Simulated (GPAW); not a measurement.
An input for GPAW 26.7.0 (Bi (buckled honeycomb monolayer)):

```python
import json
import numpy as np
from gpaw.mpi import world
from gpaw import GPAW

calc = GPAW('gs.gpw').fixed_density(kpts={'size': (9, 9, 1), 'gamma': True},
    nbands=75,
    convergence={'bands': 65},
    txt='nscf.txt')
calc.write('full.gpw', mode='all')
res = {}
kpts = calc.get_ibz_k_points()
res['kpts'] = kpts
res['eigenvalues'] = [calc.get_eigenvalues(kpt=k) for k in range(len(kpts))]
res['n_electrons'] = calc.get_number_of_electrons()

if world.rank == 0:
    with open('result.json', 'w') as f:
        json.dump(res, f, default=lambda x: x.tolist())
```

```sh
mpirun -n 4 gpaw python run.py
```

The stored states that it reads are on a 9×9×1 mesh. The cell holds 2 atoms: 2 Bi. Its edges and angles: a = 4.353 Å, b = 4.353 Å, c = 12.600 Å, α = 90.0°, β = 90.0°, γ = 120.0°. Vacuum lies along c.

**Question.** How long will it take on 4 MPI ranks of Arm Neoverse V1, shared host, and how much memory?

It took 30 s; on shared hardware allow 15 s to 61 s. Peak host memory was 0.91 GiB.

[Paths, hosts, dates, memory and timing lines, banners, echoed tables and standing remarks are left out of the program output.]

[Logs are printed without paths, hosts, clocks, repeated set-up lines and the standing remarks that a program may print on its own settings, such as how far it seeks lower states.]

[Runs of the session that timed out or met a known fault of the program may be left out.]

[Hosts, paths, dates, database ids (printed as entryN), source tags and the programs' standing remarks are cut or masked in the printed files.]
